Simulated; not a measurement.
**From PBEsol to G0W0: SnSeS (1T monolayer)**

Aim: the quasiparticle gap of SnSeS (1T monolayer), starting from PBEsol.

Method: PBEsol, then G0W0 on it, plane waves, PAW.

## Step 1: The structure

The cell holds 3 atoms: 1 Sn, 1 S and 1 Se. Cell: a = 3.697 Å, b = 3.697 Å, c = 29.300 Å, α = 90.0°, β = 90.0°, γ = 120.0°. Vacuum lies along c.

Structure file:

```cif
data_structure
_symmetry_space_group_name_H-M 'P 1'
_symmetry_Int_Tables_number 1
_cell_length_a 3.6970
_cell_length_b 3.6970
_cell_length_c 29.3000
_cell_angle_alpha 90.000
_cell_angle_beta 90.000
_cell_angle_gamma 120.000
_cell_volume 346.81
loop_
_atom_site_label
_atom_site_type_symbol
_atom_site_fract_x
_atom_site_fract_y
_atom_site_fract_z
_atom_site_occupancy
Sn1 Sn 0.00000 0.00000 0.50261 1
S2 S 0.33333 0.66667 0.55239 1
Se3 Se 0.66667 0.33333 0.44761 1
```

The structure was relaxed with PBEsol-D3(BJ). The runs that relaxed it are not among those shown. The Coulomb interaction is cut off across the vacuum.

The logs state that the PAW files were generated under PBE.

## Step 2: The PBEsol band structure

Levels along a band path and on the mesh show where this functional puts the band edges.

This step: DFT, PBEsol, plane waves, PAW; PAW set soft_1.

File input.yaml:

```yaml
crystal:
  lattice:
    - [3.6969607494, 0.0, 0.0]
    - [-1.8484803747, 3.2016619258, 0.0]
    - [0.0, 0.0, 29.3]
  atoms:
    - { symbol: Sn, position: [0.0, 0.0, 0.5026077212] }
    - { symbol: S, position: [0.3333333333, 0.6666666667, 0.5523909744] }
    - { symbol: Se, position: [0.6666666667, 0.3333333333, 0.4476090256] }
  periodic: [true, true, false]
kpoints:
  mp_grid: { grid: [6, 6, 1] }
  band_path:
    path:
      - [0, 0, 0]
      - [0.5, 0, 0]
      - [0.3333333333333, 0.3333333333333, 0]
      - [0, 0, 0]
    npoints: 10
hamiltonian:
  xc: pbesol
  pseudopotentials: { kind: paw, paw: { folder: soft_1 }, xc_functional: pbe }
scf:
  occupations: { method: fermi_dirac, width: 0.02 }
  n_extra_bands: 5
output:
  eigenvalues: true
  write_density: true
  write_potential: true
  elf: true
  volumetric_format: npy
```

Run with:

```console
$ dft run input.yaml --threads 8 --pin off --max-ram 17510MiB --backend cpu --events-out ev --progress --plain --runs-dir out
```

Numbers of over 12 decimals in the logs are rounded to 6 here.

Log:

```text
scf.n_extra_bands = 5 over 18 filled bands (N_el = 36.0): the run solves 23 bands
Engine: dft, aarch64-unknown-linux-gnu
Pseudopotentials: kind: paw
Pseudopotential: Sn, paw, valence charge 14, recommended cutoff 420 eV (normal), soft_1/Sn.paw
Pseudopotential: S, paw, valence charge 6, recommended cutoff 420 eV (normal), soft_1/S.paw
Pseudopotential: Se, paw, valence charge 16, recommended cutoff 420 eV (normal), soft_1/Se.paw
Functional definition: PBEsol
  exchange = pbesol_x
  correlation = pbesol_c
Crystal: 3 atoms, lattice volume = 346.807 Å³
Basis set: ecut = 420 eV, 6829 PW (Γ)
Bands: 23, of which v1, the nominal top of the filled ones, is band 18 counted from 1 (17 counted from 0)
Symmetry: 6 space group operations
Space group: P3m1 (ITA 156), of the structure as read, at distance tolerance 7.0e-5 Å
k-points: 7 of 36 (time reversal used)
Non-local potential: Sn, projectors of the file, l = 0: 2, l = 1: 2, l = 2: 2, l = 3: 1
Non-local potential: S, projectors of the file, l = 0: 2, l = 1: 2, l = 2: 1
Non-local potential: Se, projectors of the file, l = 0: 2, l = 1: 2, l = 2: 3, l = 3: 1
PAW form: soft (Blöchl's): semilocal exchange-correlation on the pseudo side does not see the compensation charge
PAW frozen core: Sn, regenerated for the run's functional, and the local potential with it (the file was generated under x = pbe(κ = 0.804, μ = 0.219515), c = pbe(β = 0.066725))
PAW frozen core: S, regenerated for the run's functional, and the local potential with it (the file was generated under x = pbe(κ = 0.804, μ = 0.219515), c = pbe(β = 0.066725))
PAW frozen core: Se, regenerated for the run's functional, and the local potential with it (the file was generated under x = pbe(κ = 0.804, μ = 0.219515), c = pbe(β = 0.066725))
PAW one-centre angular grid: Sn, 590 points (default); XC on 64 Gauss nodes
PAW one-centre angular grid: S, 110 points (default); XC on 64 Gauss nodes
PAW one-centre angular grid: Se, 590 points (default); XC on 64 Gauss nodes
Initial density: superposition of atomic densities (neutral atoms: chi_scale 0, normalization atom)
Initial wavefunctions: pseudopotential atomic-orbital guess
Functional: x = pbesol(κ = 0.804, μ = 0.123457), c = pbesol(β = 0.046)
SCF iter   1: F=—  HF=-12260.394046 eV  |F-HF|=—  |Δ(HF+E_count)|=         —  Δρ=1.57e-2  dr2=1.29e0  ethr=3.10e-3  ⟨swp⟩=17.4  Hψ=1447  notcnv=0
preconditioner: auto → none  [insulator: Δε(μ)=1.172 eV  Ē_g=15.852 eV  σ=0.020 eV  W_gap=1.00  n_scr=16 (ndim 8)  ℏωp=10.2 eV  f_vac=0.762  D(μ)=0.00/eV (n_scr^D=0)  ε∞_Penn≈1.4]
SCF iter   2: F=—  HF=-12260.118383 eV  |F-HF|=—  |Δ(HF+E_count)|=   2.76e-1  Δρ=8.18e-3  dr2=7.13e-1  ethr=3.10e-3  ⟨swp⟩=5.0  Hψ=431  notcnv=0  defer=7
SCF iter   3: F=—  HF=-12260.197619 eV  |F-HF|=—  |Δ(HF+E_count)|=   7.92e-2  Δρ=7.12e-3  dr2=1.74e0  ethr=1.98e-3  ⟨swp⟩=5.3  Hψ=317  notcnv=0  defer=7  recentre
SCF iter   4: F=—  HF=-12260.029787 eV  |F-HF|=—  |Δ(HF+E_count)|=   1.68e-1  Δρ=4.21e-3  dr2=1.88e-1  ethr=1.98e-3  ⟨swp⟩=4.4  Hψ=294  notcnv=0  defer=6
SCF iter   5: F=—  HF=-12260.008779 eV  |F-HF|=—  |Δ(HF+E_count)|=   2.10e-2  Δρ=1.78e-3  dr2=7.60e-3  ethr=5.22e-4  ⟨swp⟩=3.3  Hψ=261  notcnv=0  defer=6
SCF iter   6: F=—  HF=-12260.008030 eV  |F-HF|=—  |Δ(HF+E_count)|=   7.50e-4  Δρ=2.31e-4  dr2=2.30e-4  ethr=2.11e-5  ⟨swp⟩=3.4  Hψ=328  notcnv=0  defer=6
SCF iter   7: F=—  HF=-12260.008022 eV  |F-HF|=—  |Δ(HF+E_count)|=   7.90e-6  Δρ=8.21e-5  dr2=1.06e-5  ethr=6.39e-7  ⟨swp⟩=3.0  Hψ=288  notcnv=0  defer=6
SCF iter   8: F=—  HF=-12260.008007 eV  |F-HF|=—  |Δ(HF+E_count)|=   1.50e-5  Δρ=1.99e-5  dr2=2.43e-6  ethr=2.94e-8  ⟨swp⟩=3.3  Hψ=347  notcnv=0  defer=6
SCF iter   9: F=-12260.008006 eV  HF=-12260.008006 eV  |F-HF|=5.17e-9  |Δ(HF+E_count)|=   4.58e-7  Δρ=4.95e-6  dr2=5.33e-8  ethr=2.78e-10  ⟨swp⟩=13.4  Hψ=941  notcnv=0
SCF 1 converged in 9 iterations: F = -12260.008006 eV  dr2 = 5.33e-8
  greatest PAW one-centre occupation: 1.000 electrons in one spin orbital (limit 2), on the Se atom at site 2 (counted from 0), in its partial waves of l = 2
NSCF: frozen V_eff on 31 k-points
WARN: The output density's exchange-correlation potential varies sharply where the density is thin. Do not read a vacuum level from v_tot or v_xc, or from such a field of the output density. On a cell that repeats whose density bears no net charge and no dipole along the vacuum's axis use v_es (v_loc + v_h of the components); under efield.dipole_correction with no amplitude use v_es + v_field, which holds any externa [...]
SCF converged after 9 iterations
Free energy (F): -12260.008006 eV
Harris-Foulkes:  -12260.008006 eV  (|F-HF|=5.17e-9)
Internal energy: -12260.008006 eV  (E = F + TS)
E sigma→0 (E₀):  -12260.008006 eV
Fermi energy:    -5.645603 eV
--- Per-component energies (eV) ---
  E_band       = -980.390283
  E_kinetic    = 385.380309
  E_local      = -62340.012837  (includes V_loc(G=0)·N_el)
  E_nonlocal   = -170.927191
  E_hartree    = 30961.707637
  E_xc         = -296.535638
  E_vxc        = -252.460637  (∫ρ·V_xc dr)
  E_paw        = -6976.797226  (= ΣΔE_a)
  E_vpaw       = -525.779657  (= ΣTr[D̂ρ^β])
  E_aug_tail   = -0.000085  (compensation charges beyond the density's cutoff)
  E_ewald      = 26175.821784
  E_core_change = 1.355241  (= ΣΔE_core)
  E_smearing   = -0.000000  (= −TS)
  E_closure    = -0.000000  (closes the sum)
  Σ components = -12260.008006   (vs F -12260.008006, Δ=0.00e0)
--- Band table (eV; the first three rows and the last of 7) ---
  k-point 0: bands = [... 14 lower, -7.0471, -7.0471, -6.0781, -6.0781, -4.2634, -2.8130, -1.2580, -1.2580, ... 1 higher]
  k-point 1: bands = [... 14 lower, -7.5830, -7.4886, -7.2647, -6.1714, -3.6610, -2.0459, -0.9646 (-0.9646°), -0.6677, ... 1 higher]
  k-point 2: bands = [... 14 lower, -8.6083, -8.3516, -7.0431, -6.4390, -4.6533, -1.8075, -0.6120, -0.1124, ... 1 higher]
  k-point 6: bands = [... 14 lower, -9.9828, -9.7087, -7.2467, -7.0839, -4.0979, -0.7551, -0.6508, 0.7298, ... 1 higher]
  ° read free of the cell's end (the report's vacuum.weakly_bound_levels)
```

The job ended after 3.1 s (8 threads of Arm Neoverse V1, shared host; peak memory 0.72 GiB).

Reading the cycles: dr2 is the Hartree energy of the density residual (eV), the measure of convergence; HF is the Harris–Foulkes estimate of the energy, which meets the free energy F at convergence.

Numbers from this step:

```yaml
filled_bands: 18
gap: 0.8725 eV
valence_top_at: Γ
conduction_bottom_at: M
least_direct_gap: 1.368 eV
cell_height: 29.30 Å
thickness_between_outer_atoms: 3.070 Å
ionisation_potential_top_face: 6.234 eV
electron_affinity_top_face: 5.361 eV
```

Over mesh and path the gap is 0.872 eV, from k = Γ to k = (0.500, 0.000, 0.000). The least direct gap found is 1.368 eV, at k = (0.500, 0.000, 0.000). The program's warnings for this run: xc potential rough in thin density.

The electronic bands at the labelled points (eV, zero at the top of the highest nominally filled band):

| point | band 15 | band 16 | band 17 | band 18 | band 19 | band 20 | band 21 | band 22 |
| --- | --- | --- | --- | --- | --- | --- | --- | --- |
| Γ | -0.97 | -0.97 | 0.00 | 0.00 | 1.81 | 3.27 | 4.82 | 4.82 |
| halfway | -2.13 | -1.92 | -1.08 | -0.22 | 2.00 | 4.24 | 5.58 | 5.79 |
| M | -2.58 | -2.56 | -0.94 | -0.50 | 0.87 | 4.12 | 5.44 | 5.63 |
| halfway | -3.47 | -2.81 | -1.12 | -0.90 | 1.69 | 5.16 | 5.43 | 5.85 |
| K | -3.90 | -3.63 | -1.17 | -1.01 | 1.98 | 5.32 | 5.43 | 6.81 |
| halfway | -3.13 | -1.73 | -1.17 | -0.67 | 2.36 | 4.91 | 5.19 | 5.80 |
| Γ | -0.97 | -0.97 | 0.00 | 0.00 | 1.81 | 3.27 | 4.82 | 4.82 |

Valence density in the ca plane at fractional y = 0.000, with atoms of Sn within 0.2 Å of it. It is the smooth field of the valence electrons, not physical close to the nuclei.

Values in units of 1e0 e/Å³, 6 rows by 16 columns, each cell a mean:
```
0.0 0.0 0.0 0.0 0.0 0.0 0.0 0.1 2.9 4.0 0.2 0.0 0.0 0.0 0.0 0.0
0.0 0.0 0.0 0.0 0.0 0.0 0.1 0.2 0.4 0.5 0.2 0.1 0.0 0.0 0.0 0.0
0.0 0.0 0.0 0.0 0.0 0.0 0.1 0.3 0.2 0.2 0.3 0.1 0.0 0.0 0.0 0.0
0.0 0.0 0.0 0.0 0.0 0.0 0.1 0.3 0.2 0.2 0.3 0.1 0.0 0.0 0.0 0.0
0.0 0.0 0.0 0.0 0.0 0.0 0.0 0.2 0.8 1.0 0.2 0.0 0.0 0.0 0.0 0.0
0.0 0.0 0.0 0.0 0.0 0.0 0.0 0.1 4.1 5.6 0.2 0.0 0.0 0.0 0.0 0.0
```
Columns run along c (16.0 Å, from fractional 0.20 to 0.75 of the cell), rows up along a (3.7 Å). Atoms in or near the plane, at fractional coordinates: Sn at (0.50, 0.00).

ELF in the ca plane at fractional y = 0.000, with atoms of Sn within 0.2 Å of it. It is the smooth field of the valence electrons, not physical close to the nuclei.

Values, 6 rows by 16 columns, each cell a mean:
```
0.00 0.00 0.00 0.00 0.00 0.01 0.04 0.19 0.16 0.13 0.18 0.04 0.00 0.00 0.00 0.00
0.00 0.00 0.00 0.00 0.00 0.06 0.34 0.51 0.32 0.28 0.48 0.29 0.04 0.00 0.00 0.00
0.00 0.00 0.00 0.00 0.01 0.17 0.64 0.70 0.38 0.33 0.71 0.60 0.14 0.01 0.00 0.00
0.00 0.00 0.00 0.00 0.01 0.14 0.58 0.68 0.38 0.33 0.68 0.54 0.11 0.00 0.00 0.00
0.00 0.00 0.00 0.00 0.00 0.03 0.21 0.39 0.28 0.24 0.36 0.17 0.02 0.00 0.00 0.00
0.00 0.00 0.00 0.00 0.00 0.00 0.02 0.15 0.13 0.09 0.16 0.02 0.00 0.00 0.00 0.00
```
Columns run along c (16.0 Å, from fractional 0.20 to 0.75 of the cell), rows up along a (3.7 Å). Atoms in or near the plane, at fractional coordinates: Sn at (0.50, 0.00).

## Step 3: G0W0 on the 6×6×1 mesh

G0W0 replaces the xc potential by a self-energy built once from the orbitals of the start. Levels are corrected in the window of bands that the input names, at points of the mesh.

This step: G0W0 on PBEsol, plane waves, PAW; PAW set soft_1.

input.yaml, the sections that differ from step 2:

```yaml
kpoints:
  mp_grid: { grid: [6, 6, 1] }
scf:
  occupations: { method: fixed }
  convergence: { dr2_threshold: 1.0e-10 }
gw:
  n_empty_bands: 511
  ecut_chi: 75.0
  qp_bands: [v2, c2]
  qp_kpoints: band_edges
  screening: { model: contour_deformation }
# crystal, hamiltonian: as in step 2
# output: removed
```

Log:

```text
[...]
Crystal: 3 atoms, lattice volume = 346.807 Å³
Basis set: ecut = 420 eV, 6829 PW (Γ)
Bands: 22, of which v1, the nominal top of the filled ones, is band 18 counted from 1 (17 counted from 0)
Symmetry: 6 space group operations
[...]
k-points: 7 of 36 (time reversal used)
[...]
SCF iter   1: F=—  HF=-12260.395290 eV  |F-HF|=—  |Δ(HF+E_count)|=         —  Δρ=1.55e-2  dr2=1.25e0  ethr=3.10e-3  ⟨swp⟩=7.3  Hψ=817  notcnv=0  defer=13
[...]
SCF iter  12: F=-12260.008006 eV  HF=-12260.008006 eV  |F-HF|=3.09e-11  |Δ(HF+E_count)|=  1.07e-10  Δρ=7.26e-8  dr2=4.83e-11  ethr=1.00e-12  ⟨swp⟩=16.4  Hψ=940  notcnv=0
SCF 1 converged in 12 iterations: F = -12260.008006 eV  dr2 = 4.83e-11
[...]
NSCF: frozen V_eff on 7 k-points
G₀W₀ screening: q 1/7
[... further progress lines ...]
SCF converged after 12 iterations
Free energy (F): -12260.008006 eV
[...]
Internal energy: -12260.008006 eV  (E = F + TS)
E sigma→0 (E₀):  -12260.008006 eV
Fermi energy:    -6.078010 eV
[...]
--- Band table (eV; the first three rows and the last of 7) ---
  k-point 0: bands = [... 14 lower, -7.0469, -7.0469, -6.0780, -6.0780, -4.2632, -2.8129, -1.2579, -1.2579]
  k-point 1: bands = [... 14 lower, -7.5829, -7.4885, -7.2646, -6.1713, -3.6608, -2.0458, -0.9645, -0.6676]
  k-point 2: bands = [... 14 lower, -8.6082, -8.3514, -7.0430, -6.4389, -4.6532, -1.8074, -0.6119, -0.1123]
  k-point 6: bands = [... 14 lower, -9.9828, -9.7086, -7.2466, -7.0838, -4.0978, -0.7550, -0.6507, 0.7299]
--- G₀W₀: contour deformation, 7 samples at zero and on the imaginary axis and 3 off it, 36 q-points, 511 empty bands' worth ---
  eigenvalues of the whole cell's RPA ε∞ on this k-mesh (on a slab, of 1 + 4πα/V) = 1.1646, 3.0011, 3.0011; static W/v taken at q = 0 is 0.535199
  gw.qp_kpoints: band_edges: 6 of 7 stored k-points solved, in 1 pass; an edge of the gap read off the rows below is read off those points alone
    valence top: of the k-points left out ik 5 came nearest to being solved in a further pass, in band 18 (counted from 1, as in the quasiparticle table): it holds the edge there only if its correction is more favourable than any solved in that band by at least 0.758 eV; those differ by 0.102 eV
    conduction bottom: of the k-points left out ik 5 came nearest to being solved in a further pass, in band 19 (counted from 1, as in the quasiparticle table): it holds the edge there only if its correction is more favourable than any solved in that band by at least 0.939 eV; those differ by 0.106 eV
    ik  band        ε_KS         Σx   Σc(E_QP)       V_xc       Z   E_QP_lin       E_QP  E_QP is
     0    17     -6.0780   -17.7484     1.4961   -15.7776  0.7291    -6.5603    -6.5527  root
     0    18     -6.0780   -17.7484     1.4961   -15.7776  0.7291    -6.5603    -6.5527  root
     0    19     -4.2632   -11.0286    -3.0732   -14.7988  0.7672    -3.5462    -3.5663  root
     0    20     -2.8129    -8.3143    -3.7398   -12.7581  0.7720    -2.0930    -2.1089  root
     1    17     -7.2646   -16.9155     2.1860   -14.1238  0.7053    -7.8897    -7.8704  root
     1    18     -6.1713   -17.7678     1.5610   -15.7278  0.7256    -6.6580    -6.6502  root
     1    19     -3.6608   -11.6205    -3.3136   -15.6844  0.7404    -2.8883    -2.9106  root
     1    20     -2.0458    -7.8837    -3.7617   -12.3088  0.7698    -1.3697    -1.3823  root
     2    17     -7.0430   -17.3909     2.1666   -14.6191  0.7090    -7.6654    -7.6482  root
     2    18     -6.4389   -17.7434     1.6949   -15.5493  0.7198    -6.9476    -6.9380  root
     2    19     -4.6532   -10.6292    -3.0882   -14.4054  0.7510    -3.9508    -3.9652  root
     2    20     -1.8074    -7.8784    -3.8318   -12.3837  0.7604    -1.1240    -1.1339  root
     3    17     -7.0226   -17.3823     2.0925   -14.6957  0.7086    -7.6302    -7.6166  root
     3    18     -6.5734   -17.7399     1.7579   -15.4745  0.7161    -7.0906    -7.0809  root
     3    19     -5.2055   -10.6323    -2.8655   -14.1456  0.7532    -4.5461    -4.5577  root
     3    20     -1.9598    -7.7126    -3.8290   -12.2109  0.7708    -1.2774    -1.2905  root
     4    17     -7.2484   -16.9285     1.9324   -14.4646  0.7035    -7.7931    -7.7799  root
     4    18     -6.7498   -17.3467     1.9338   -14.8463  0.7160    -7.3298    -7.3164  root
     4    19     -3.7147   -11.7740    -3.3223   -15.8503  0.7325    -2.9371    -2.9607  root
     4    20     -1.1702    -7.7308    -4.0238   -12.4499  0.7630    -0.4558    -0.4749  root
     6    17     -7.2466   -17.3655     2.2604   -14.5318  0.6965    -7.8336    -7.8199  root
     6    18     -7.0838   -17.2334     1.9904   -14.6667  0.7098    -7.6737    -7.6601  root
     6    19     -4.0978   -11.0314    -3.2207   -14.9762  0.7381    -3.3548    -3.3737  root
     6    20     -0.7550    -7.8769    -4.0416   -12.5893  0.7517    -0.0657    -0.0843  root
```

Run time: 4.4 min. Hardware: 8 threads; peak memory 8.6 GiB.

Numbers from this step:

```yaml
bands_summed: 529
plane_waves_in_the_screening_matrix: 539
q_points_in_the_mesh: 36
g0w0_gap_over_the_corrected_points: 1.995 eV
k_of_the_valence_top: 0, 0, 0
k_of_the_conduction_bottom: 0, -0.5, 0
starting_gap_on_the_mesh: 0.8725 eV
z_at_the_valence_top: 0.7291
z_at_the_conduction_bottom: 0.7532
least_direct_g0w0_gap_over_the_corrected_points: 2.523 eV
```

Over 6 of 7 irreducible mesh points the G0W0 gap is 1.995 eV, from k = Γ to k = (0.000, -0.500, 0.000). The PBEsol gap of this run on the mesh is 0.873 eV. The two states that bound the G0W0 gap lie that far apart at the start, so the correction of the gap is 1.995 − 0.873 = +1.122 eV.

Labels follow the order of the start: v1 is the top filled band, c1 the lowest empty one; levels that stay degenerate share a row, the window can cut a multiplet, doubted levels are not marked in this list, bands outside the window were not corrected, and the list may be a part of the corrected levels. Levels before and after the correction, in eV, zero at the valence-band top of each column:

|  | conduction bottom | valence top |
| --- | --- | --- |
| Kohn-Sham | 0.87 | 0.00 |
| G0W0 | 2.00 | 0.00 |

|  | level | occupation | energy (eV) |
| --- | --- | --- | --- |
| Kohn-Sham | Γ v2-v1 | 2 | 0.000 |
| Kohn-Sham | Γ c1 | 0 | 1.815 |
| Kohn-Sham | Γ c2 | 0 | 3.265 |
| Kohn-Sham | (0 -0.5 0) v2 | 2 | -0.945 |
| Kohn-Sham | (0 -0.5 0) v1 | 2 | -0.495 |
| Kohn-Sham | (0 -0.5 0) c1 | 0 | 0.873 |
| Kohn-Sham | (0 -0.5 0) c2 | 0 | 4.118 |
| G0W0 | Γ v2-v1 | 2 | 0.000 |
| G0W0 | Γ c1 | 0 | 2.986 |
| G0W0 | Γ c2 | 0 | 4.444 |
| G0W0 | (0 -0.5 0) v2 | 2 | -1.064 |
| G0W0 | (0 -0.5 0) v1 | 2 | -0.528 |
| G0W0 | (0 -0.5 0) c1 | 0 | 1.995 |
| G0W0 | (0 -0.5 0) c2 | 0 | 5.262 |

The parts of the quasiparticle energy for the two states that bound the G0W0 gap, in eV on the run's own scale (QP = start + Σx + Σc − Vxc, with Σc at the quasiparticle energy):

| edge | k | band | start | Σx | Σc | Vxc | Z | QP |
| --- | --- | --- | --- | --- | --- | --- | --- | --- |
| valence top | Γ | 17 | −6.078 | −17.748 | 1.496 | −15.778 | 0.729 | −6.553 |
| conduction bottom | (0.000, -0.500, 0.000) | 19 | −5.205 | −10.632 | −2.865 | −14.146 | 0.753 | −4.558 |

(Continued in part 2 of 2.)

[Paths, hosts, dates, memory and timing lines, banners, echoed tables and standing remarks are left out of the program output.]

[Logs are printed without paths, hosts, clocks, repeated set-up lines and the standing remarks that a program may print on its own settings, such as how far it seeks lower states.]

[Runs of the session that timed out or met a known fault of the program may be left out.]

[Cells called generated may have been cut or substituted from an entry of the Crystallography Open Database or the Materials Project.]

[Hosts, paths, dates, database ids (printed as entryN), source tags and the programs' standing remarks are cut or masked in the printed files.]
